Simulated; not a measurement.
## 1T-SnSSe bilayer, AA: dipole of the cell against applied field, fitted and tested on a withheld row

System: 1T-SnSSe bilayer, AA, 2 Se, 2 Sn and 2 S in the cell. Cell as run: a = 3.750, b = 3.750, c = 26.988 Å, angles 90.0, 90.0, 120.0°, 6 atoms. From the study “1T-SnSSe bilayer (AA) in a perpendicular field”.

Method: plane-wave DFT, PBE-D3(BJ), built-in PAW; response to a field along the normal, atoms held. The program's warnings: xc potential rough in thin density. Semilocal functionals give gaps that are too small, and excitons are not included. Spin-orbit coupling is left out, which matters for the bands of elements this heavy.

Results; the value marked ? is withheld:

```
applied field (V/Å)  dipole of the cell (e·Å)
               -0.1                   -0.1046
                  0                   -0.0352
                0.1                    0.0343
                0.2                         ?
                0.3                    0.1735
```

Choose a law, fit it, and give the withheld dipole of the cell (applied field = 0.2 V/Å).

**Law.** In a weak field the induced dipole is proportional to the field, so the points should lie on a straight line whose intercept is the permanent dipole. In symbols, p = c0 + c1 F, with dipole of the cell in e·Å.

**Fit.** Least squares on 4 rows: the means are 0.075 for F and 0.017 for the value; the sums about the means are Sxx = 0.0875 and Sxy = 0.06084. So c1 = Sxy/Sxx = 0.695314 and c0 = 0.017 − c1 × 0.075 = -0.035149.

```
applied field (V/Å)  computed       fit  computed − fit
               -0.1   -0.1046  -0.10468         0.00008
                  0   -0.0352  -0.03515        -0.00005
                0.1    0.0343   0.03438        -0.00008
                0.3    0.1735   0.17345         0.00005
```

The slope, 0.695 e Å²/V, is the response of the cell; times 14.40 eV Å it is a polarisability volume α of 10 Å³. Over the cell's area of 12.18 Å², 4πα/A = 10.3 Å, which in a slab model is d (1 − 1/ε).

**Prediction.** At applied field = 0.2 V/Å the law predicts 0.10391 e·Å. The computed value is 0.1039 e·Å, within one unit of its last digit of the prediction. The row lies between fitted rows, so this is an interpolation. The miss is of the size of the rounding of the printed values.

Measured cost of this study's runs, whether or not they are used above (PBE-D3(BJ), SnSeS, 6 atoms, k-mesh 12×12×1, cutoff 420 eV), all on 2 threads of Intel Xeon at 2.50GHz (Skylake/Cascade Lake), shared host:

| run | runs | wall time |
| --- | --- | --- |
| SCF, bands and DOS | 1 | 56 s |
| SCF and bands | 4 | 59 to 62 s each |

[Logs are printed without paths, hosts, clocks, repeated set-up lines and the standing remarks that a program may print on its own settings, such as how far it seeks lower states.]

[Hosts, paths, dates, database ids (printed as entryN), source tags and the programs' standing remarks are cut or masked in the printed files.]

[Maps of the electrostatic potential energy from the program leave out the sawtooth potential of an applied field or a dipole correction, so their vacuum need not be flat; planar profiles and work functions include it.]
